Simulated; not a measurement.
# Calculated records

```
! title: CsPbBr3 (model cell, started as cubic perovskite with Pb in the octahedra): from the cell to its phonons
! method: DFT PBE, scalar-relativistic, plane waves, PAW; PAW set soft_1
! program: unnamed code
! settings of one run: cutoff 420 eV, 8×8×8 k-mesh, 2×2×2 q-mesh, fixed occupations, PAW set soft 1
! cost: 6 runs, 7.1 min in all on 8 threads of Arm Neoverse V1, shared host (the runs of this entry)
! notes: In doubt: the program warns that the response may not be converged on this k-mesh (in some of the runs), which bears on the force constants and all frequencies. The program’s warnings: vibrations at or below zero. Spin-orbit coupling is left out, which can matter for the heavy elements here. The starting cell was built on a prototype and not taken from a measurement, so the phase need not exist. With the macroscopic field of the longitudinal modes the top of the zone-centre spectrum lies at 148 cm⁻¹, against 79 cm⁻¹ without it. These are harmonic frequencies at zero temperature: anharmonic shifts, linewidths and thermal expansion are left out.
! space group after relaxation (within 0.01 Å): Pm-3m
! volume per atom: 43.3 Å³
! gap on the k-mesh: 1.79 eV
! highest optical mode at the zone centre (no LO-TO term): 79.4 cm⁻¹
! top of the zone-centre spectrum with the field: 148 cm⁻¹
! lowest optical zone-centre mode: -10.4 cm⁻¹
! lowest mode on the q mesh (acoustic modes at Γ apart): -28.6 cm⁻¹
! highest frequency on the path or at a solved wavevector: 156 cm⁻¹
! imaginary modes on the 2×2×2 q mesh: yes
CELL_PARAMETERS angstrom
6.00244 0.00000 0.00000
0.00000 6.00244 0.00000
0.00000 0.00000 6.00244
ATOMIC_POSITIONS crystal
Cs 0.00000 0.00000 0.00000
Pb 0.50000 0.50000 0.50000
Br 0.50000 0.50000 0.00000
Br 0.50000 0.00000 0.50000
Br 0.00000 0.50000 0.50000
```

[Logs are printed without paths, hosts, clocks, repeated set-up lines and the standing remarks that a program may print on its own settings, such as how far it seeks lower states.]

[Hosts, paths, dates, database ids (printed as entryN), source tags and the programs' standing remarks are cut or masked in the printed files.]
